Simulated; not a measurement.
# 1T-SrI2 monolayer in a perpendicular field, part 4 of 4

Wanted: the out-of-plane response of the 1T-SrI2 monolayer. A positive field points along +c.

Plane-wave DFT, PBE-D3(BJ), built-in PAW (the session's first sound run).

So far. Step 11 (Response, atoms relaxed): The induced dipole is that of a conductor 5.47 Å thick. Step 12 (With spin-orbit coupling): The gap is 3.87 eV, with the valence edge 6.51 eV and the conduction edge 2.64 eV under the upper vacuum level.

### Step 13. With spin-orbit coupling, field -0.2 V/Å

Level of this step: plane-wave DFT, PBE, fully relativistic PAW with spin-orbit coupling.

The same in a field along the normal.

File input.yaml:

```yaml
crystal:
  lattice:
    - [4.7193385907, 0.0, 0.0]
    - [-2.3596692953, 4.0870671086, 0.0]
    - [0.0, 0.0, 21.6569412746]
  atoms:
    - { symbol: I, position: [0.6666666667, 0.3333333333, 0.4155711504] }
    - { symbol: Sr, position: [0.0, 0.0, 0.5] }
    - { symbol: I, position: [0.3333333333, 0.6666666667, 0.5844288496] }
kpoints:
  mp_grid: { grid: [12, 12, 1] }
  band_path: { path: [[0, 0, 0], [0.12, 0, 0]], npoints: 24 }
hamiltonian:
  xc: pbe
  pseudopotentials: { kind: paw_fr }
magnetization:
  noncollinear: true
  spin_orbit: true
scf:
  occupations: { method: fermi_dirac, width: 0.02585 }
  convergence: { dr2_threshold: 1.0e-09 }
efield:
  axis: 3
  dipole_correction: true
  ramp_position: 0.97
  ramp_width: 0.06
  amplitude: -0.2
output:
  write_potential: true
  write_density: true
  volumetric_format: npy
```

On the command line:

```console
dft run input.yaml --threads 4 --pin off --max-ram 6144MiB --backend cpu --events-out ev --progress --plain --runs-dir out
```

Numbers of over 12 decimals in the logs are rounded to 6 here.

Output:

```text
[...]
Crystal: 3 atoms, lattice volume = 417.725 Å³
Basis set: ecut = 420 eV, 8107 PW (Γ)
Bands: 54, of which v1, the nominal top of the filled ones, is band 44 counted from 1 (43 counted from 0)
Symmetry: 6 space group operations + 6 with time reversal
k-points: 19 of 144 (time reversal used)
[...]
k-point 1: bands = [... 40 lower, -3.3716, -3.3571, -3.2531, -3.2470, 1.2386, 1.2497, 1.5455, 1.5502, ... 6 higher]
  k-point 2: bands = [... 40 lower, -3.5581, -3.5115, -3.3301, -3.3158, 1.2496, 1.2498, 1.7511, 1.7795, ... 6 higher]
  k-point 18: bands = [... 40 lower, -4.0397, -3.8829, -3.8828, -3.7967, 1.9495, 1.9513, 1.9962, 2.0037, ... 6 higher]
[key lines of the parts left out:]
SCF converged after 10 iterations
Magnetization: |M| = 0.0000 μB,  M = (+0.0000, +0.0000, +0.0000) μB
Free energy (F): -18581.896852 eV
Fermi energy:    -1.254635 eV
Dipole field:    D = -0.046828 V/Å  (p = -0.108102 e·Å, saw-weighted, corrected)
```

Elapsed: 45 s, on 4 threads of Intel Xeon Platinum 8375C at 2.90GHz (Ice Lake), shared host; peak memory 2.2 GiB; 2.9 min of CPU time.

This step gave:

```yaml
gap_on_the_k_mesh: 3.862 eV
dipole_along_the_normal: -0.1081 e·Å
gap_along_the_path: 4.247 eV
smallest_direct_gap_along_the_path: 4.247 eV
gap_the_smaller_of_path_and_mesh: 3.862 eV
```

The dipole is -0.108 e·Å, and the gap 3.862 eV.

### Step 14. Varying the input

This step: plane-wave DFT, PBE-D3(BJ), built-in PAW.

An input spoilt on purpose, to show how the run answers: it repeats the earlier run at 0.1 V/Å with efield.amplitude from 0.1 to 0 and efield.dipole_correction from true to false, and scf.max_iter set to 75.

input.yaml, the sections that differ from step 13:

```yaml
kpoints:
  mp_grid: { grid: [12, 12, 1] }
  band_path:
    path: [[0, 0, 0], [0.5, 0, 0], [0.33333333, 0.33333333, 0], [0, 0, 0]]
    npoints: 16
hamiltonian:
  xc: pbe
  dispersion: d3bj
scf:
  occupations: { method: fermi_dirac, width: 0.02585 }
  convergence: { dr2_threshold: 1.0e-10 }
  max_iter: 75
efield:
  axis: 3
  dipole_correction: false
  ramp_position: 0.97
  ramp_width: 0.06
  amplitude: 0
# crystal, output: as in step 13
# magnetization: removed
```

Output:

```text
Error: invalid value for `efield.amplitude`: is zero with dipole_correction: false — the section would apply nothing; set a non-zero amplitude, enable dipole_correction, or remove the block
```

Elapsed: 0.03 s, on 4 threads; peak memory 0.043 GiB.

The input was rejected at the start.

The program's message: “Error: invalid value for `efield.amplitude`: is zero with dipole_correction: false — the section would apply nothing; set a non-zero amplitude, enable dipole_correction, or remove the block”

The fault put into the input: a field block that applies nothing.

### Step 15. A changed input

An input spoilt on purpose, to show how the run answers: it repeats the earlier run at 0.1 V/Å with crystal.atoms[0].symbol from I to i, and scf.max_iter set to 60.

input.yaml, the sections that differ from step 14:

```yaml
crystal:
  lattice:
    - [4.7193385907, 0.0, 0.0]
    - [-2.3596692953, 4.0870671086, 0.0]
    - [0.0, 0.0, 21.6569412746]
  atoms:
    - { symbol: i, position: [0.6666666667, 0.3333333333, 0.4155711504] }
    - { symbol: Sr, position: [0.0, 0.0, 0.5] }
    - { symbol: I, position: [0.3333333333, 0.6666666667, 0.5844288496] }
scf:
  occupations: { method: fermi_dirac, width: 0.02585 }
  convergence: { dr2_threshold: 1.0e-10 }
  max_iter: 60
efield:
  axis: 3
  dipole_correction: true
  ramp_position: 0.97
  ramp_width: 0.06
  amplitude: 0.1
# kpoints, hamiltonian, output: as in step 14
```

Output:

```text
Error: YAML parse error: error: line 7 column 17: `i` is not an element symbol (H … Og, case-exact)
 --> <input>:7:17
  |
5 |     - [0.0, 0.0, 21.6569412746]
6 |   atoms:
7 |     - { symbol: i, position: [0.6666666667, 0.3333333333, 0.4155711504] }
  |                 ^ `i` is not an element symbol (H … Og, case-exact)
8 |     - { symbol: Sr, position: [0.0, 0.0, 0.5] }
9 |     - { symbol: I, position: [0.3333333333, 0.6666666667, 0.5844288496] }
  |
```

Elapsed: 0.03 s, on 4 threads; peak memory 0.027 GiB.

The input was rejected at the start.

The program's message: “Error: YAML parse error: error: line 7 column 17: `i` is not an element symbol (H … Og, case-exact)”

The fault put into the input: an unknown element.

### Step 16. What came out

```yaml
gap_without_field: 4.21 eV
ionisation_energy_upper_face: 6.85 eV
electron_affinity_upper_face: 2.64 eV
equivalent_conductor_thickness_atoms_held: 5.06 Å
equivalent_conductor_thickness_atoms_relaxed: 5.47 Å
```

The induced dipole equals that of a perfect conductor 5.06 Å thick, while the outer atoms lie 3.66 Å apart; an out-of-plane ε follows only once a thickness t is chosen, by 1 − 1/ε = 5.06 Å / t. The gap goes from 4.21 eV to 4.15 eV at 0.5 V/Å. In a field the lowest empty level of a wide-gap layer can be a state in the vacuum, whose place depends on the cell. Letting the atoms follow the field adds 0.41 Å to the equivalent conductor thickness: the ionic part of the response. Semilocal functionals give gaps that are too small, and excitons are not included. The field series itself is without spin-orbit coupling.

[Logs are printed without paths, hosts, clocks, repeated set-up lines and the standing remarks that a program may print on its own settings, such as how far it seeks lower states.]

[Hosts, paths, dates, database ids (printed as entryN), source tags and the programs' standing remarks are cut or masked in the printed files.]

[Maps of the electrostatic potential energy from the program leave out the sawtooth potential of an applied field or a dipole correction, so their vacuum need not be flat; planar profiles and work functions include it.]
